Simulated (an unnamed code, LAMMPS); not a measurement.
# Glassy 65SiO2-8Al2O3-28SrO (mol %) (115 atoms) in motion, part 2 of 3

Wanted: a short trajectory of glassy 65SiO2-8Al2O3-28SrO (mol %) (115 atoms) with its pair distributions.

unnamed code; Kohn-Sham DFT, PBE, PAW (set soft_2), plane waves.

The cell: 26 Si, 6 Al, 11 Sr and 72 O. The quench rate of 20 K/ps is many orders above laboratory rates. The network of bonds at the start is that of the classical potential that made the cell. Only the Γ point is sampled, in a cell whose shortest periodic width is 12 Å.

So far: Set-up; Making the structure; Dynamics started at 300 K.

## 3. Dynamics started at 300 K (continued)

Rows from the run:

```
time (fs)  T (K)  potential (meV/atom)
      0.0    297                   0.0
      9.0    492                 -29.1
     17.0    477                 -29.8
     26.0    439                 -27.5
     35.0    356                 -18.4
     43.0    411                 -29.5
     52.0    453                 -36.1
     61.0    411                 -30.8
     69.0    388                 -30.7
     78.0    423                 -36.3
     87.0    441                 -41.5
     95.0    412                 -41.2
    104.0    352                 -36.8
    113.0    417                 -46.0
    121.0    375                 -45.5
    130.0    383                 -46.2
```

Mean square displacement from the first frame to the last: Si 0.053 Å², Al 0.071 Å², Sr 0.094 Å², O 0.086 Å².

Table of mean square displacement by time lag:

```
time lag (fs)  Al (Å²)   O (Å²)  Si (Å²)  Sr (Å²)
          1.0   4.4e-5   6.2e-5   3.7e-5   1.2e-5
          3.0   3.9e-4   5.6e-4   3.2e-4   1.1e-4
          6.0  0.00155  0.00216  0.00125   4.4e-4
         11.0  0.00489  0.00669  0.00379  0.00148
         14.0  0.00754   0.0101  0.00562  0.00239
         17.0   0.0105   0.0138  0.00747  0.00351
         19.0   0.0125   0.0163  0.00865  0.00436
         22.0   0.0155   0.0200   0.0103  0.00580
         27.0   0.0201   0.0260   0.0125  0.00861
         30.0   0.0226   0.0294   0.0136   0.0105
         33.0   0.0248   0.0328   0.0146   0.0125
         35.0   0.0261   0.0351   0.0152   0.0140
         38.0   0.0278   0.0384   0.0162   0.0162
         43.0   0.0300   0.0435   0.0180   0.0202
         46.0   0.0311   0.0463   0.0191   0.0227
         49.0   0.0321   0.0488   0.0203   0.0253
         51.0   0.0326   0.0503   0.0212   0.0271
         54.0   0.0334   0.0522   0.0223   0.0299
         59.0   0.0346   0.0549   0.0241   0.0345
         62.0   0.0353   0.0563   0.0251   0.0374
         65.0   0.0361   0.0577   0.0261   0.0403
```

Over the second half of 130 fs the temperature averages 398 K with swings of 25 K r.m.s. From first frame to last Sr has the largest mean square displacement, 0.094 Å² at the end; the farthest move is 0.65 Å. The mean temperature of 398 K lies well off the 300 K of the input, so the thermostat hasn't yet brought the run to equilibrium. The count of bonds goes from 184 in the first frame to 187 in the last, by one set of cutoffs: 5 pairs passed out of them and 8 came within. The run spans 0.13 ps, too short for its means to be equilibrium values.

## 4. Structure statistics late in the run

The g(r) is a mean over the second half; what follows it is taken at the last frame.

Density 3.07 g/cm³, 14.17 Å³ an atom.

Mean of 15 frames. Pair distribution functions g(r), in bins of 0.2 Å:

```
r (Å)  total   O-O   O-Si  O-Sr  O-Al  Si-Si  Si-Sr
 1.50   0.52  0.00   1.84  0.00  0.00   0.00   0.00
 1.70   3.63  0.00  11.38  0.00  6.29   0.00   0.00
 1.90   0.33  0.00   0.06  0.00  4.88   0.00   0.00
 2.10   0.00  0.00   0.00  0.00  0.00   0.00   0.00
 2.30   0.16  0.00   0.00  1.28  0.05   0.00   0.00
 2.50   0.92  1.28   0.00  3.33  0.29   0.00   0.00
 2.70   1.83  4.08   0.02  1.62  0.33   0.05   0.00
 2.90   0.80  1.46   0.10  0.85  0.00   1.34   0.00
 3.10   0.88  0.90   0.27  0.86  0.24   3.27   1.01
 3.30   0.84  0.69   0.58  0.90  0.62   1.71   1.73
 3.50   0.91  0.75   1.03  0.68  0.96   0.00   2.92
 3.70   1.16  0.84   1.73  0.79  1.29   0.11   2.00
 3.90   1.05  0.65   1.58  0.76  1.29   0.78   2.19
 4.10   1.14  0.67   1.69  0.84  1.69   1.29   1.16
 4.30   1.06  0.66   1.61  0.91  1.54   1.42   0.59
 4.50   1.00  0.83   1.05  1.21  1.50   1.29   0.73
 4.70   1.00  1.06   0.81  1.25  1.01   1.02   0.42
 4.90   1.06  1.46   0.58  1.41  0.80   0.94   0.52
 5.10   1.10  1.56   0.65  1.16  0.56   1.15   0.89
 5.30   1.03  1.36   0.81  0.98  0.52   0.78   0.60
 5.50   0.93  1.02   0.80  0.82  1.01   0.96   1.02
 5.70   0.97  0.91   1.07  0.74  1.02   1.52   0.84
```

Bonds by pair of elements; cutoffs follow the first minimum of g(r), held within bounds set by covalent radii, and pairs that aren't listed don't count as bonded:

```
pair A-B  cutoff (Å)  bonds  mean length (Å)  spread (Å)  shortest (Å)  B about A  A about B
    O-Si        2.12    104             1.65       0.038          1.58       1.44          4
    O-Sr        3.05     59             2.59       0.202          2.25      0.819       5.36
    O-Al        2.19     24             1.77        0.05          1.68      0.333          4
```

How many atoms have how many bonded neighbours:

```
element  mean   2   3   4  5  6
     Al     4   0   0   6  0  0
      O  2.60  37  27   8  0  0
     Si     4   0   0  26  0  0
     Sr  5.36   0   0   2  3  6
```

Bond angles, per cent of each kind in bins of 5°:

```
angle (°)  O-Si-O  O-Sr-O  Si-O-Sr  O-Al-O  Si-O-Si
    55–60     0.0     5.3      0.0     0.0      0.0
    60–65     0.0     5.3      0.0     0.0      0.0
    65–70     0.0     4.5      0.0     0.0      0.0
    70–75     0.0     2.3      0.0     0.0      0.0
    75–80     0.0     7.6      0.0     0.0      0.0
    80–85     0.0    14.4      4.6     0.0      0.0
    85–90     0.0     2.3      6.2     2.8      0.0
    90–95     0.0     6.1      4.6    11.1      0.0
   95–100     3.9     5.3      3.1    16.7      0.0
  100–105    20.5     6.1     10.8    13.9      0.0
  105–110    32.7     3.8     12.3    13.9      0.0
  110–115    25.0     4.5     20.0    13.9      0.0
  115–120    13.5     3.8      6.2    11.1      9.4
  120–125     3.9     5.3      4.6    11.1      3.1
  125–130     0.6     0.8      9.2     0.0      3.1
  130–135     0.0     4.5      1.5     0.0      6.2
  135–140     0.0     3.8      7.7     2.8     18.8
  140–145     0.0     3.0      3.1     0.0     12.5
  145–150     0.0     3.8      1.5     0.0     12.5
  150–155     0.0     1.5      1.5     2.8      9.4
  155–160     0.0     1.5      3.1     0.0     18.8
  160–165     0.0     3.0      0.0     0.0      6.2
  165–170     0.0     0.8      0.0     0.0      0.0
  170–175     0.0     0.8      0.0     0.0      0.0
```

Bond angles (no mean is given where the spread exceeds 20°):

```
  angle  count  mean (°)  spread (°)
 O-Si-O    156       109         5.8
 O-Sr-O    132         -           -
Si-O-Sr     65       114        18.4
 O-Al-O     36       108        13.3
Si-O-Si     32       143        12.4
```

Oxygen atoms by the number of network formers (Si, P, Ge, B, Al, As, Ga) bound to them:

```
network formers bound to O  O atoms  per cent
                         0        0         0
                         1       16      22.2
                         2       56      77.8
```

Network units: each former by its oxygen neighbours and how many of them bridge to another former:

```
former  O neighbours  bridging O  atoms
    Si             4           2      3
    Si             4           3     10
    Si             4           4     13
    Al             4           4      6
```

Bond length by coordination (bonds to H left out):

```
element  coordination  atoms  mean bond length (Å)
      O             2     37                  1.67
      O             3     27                  2.08
      O             4      8                  2.32
     Sr             4      2                  2.50
     Sr             5      3                  2.52
     Sr             6      6                  2.64
```

Rings of the network by King's shortest-path rule, up to 12 atoms, one path for each pair of neighbours; H, halogens, alkali and alkaline-earth atoms are left out, and the last column divides by all other atoms, bonded or not:

```
ring size (atoms)  rings  per network atom
                8      4             0.038
               10      8             0.077
               12      9             0.087
```

First main peaks of g(r), for some of the pairs, lie near 2.7 Å (O-O), 1.6 Å (O-Si), 2.5 Å (O-Sr), 1.8 Å (O-Al), 3.1 Å (Si-Si) and 3.6 Å (Si-Sr). By these cutoffs all Al atoms have 4, 51 % of O atoms have 2, all Si atoms have 4 and 55 % of Sr atoms have 6 bonded neighbours. The O-Si-O angle averages 109° with a spread of 6°. 78 % of the oxygens bridge two formers (Si and Al) and 22 % are non-bridging. The commonest Si unit has 4 oxygens, 4 of them shared with other formers (13 of 26 atoms). Rings of 12 atoms are the most common (43 % of those counted); sizes run from 8 to 12, where the search stops.

Measured cost: 43 min on 4 threads of AMD EPYC 7R43 (Zen 3), shared host (unnamed code, dynamics of 130 steps, PBE, Sr11Al6Si26O72, 115 atoms, k-mesh 1×1×1, cutoff 420 eV).

(Continued in part 3 of 3.)

[Logs are printed without paths, hosts, clocks, repeated set-up lines and the standing remarks that a program may print on its own settings, such as how far it seeks lower states.]

[Hosts, paths, dates, database ids (printed as entryN), source tags and the programs' standing remarks are cut or masked in the printed files.]
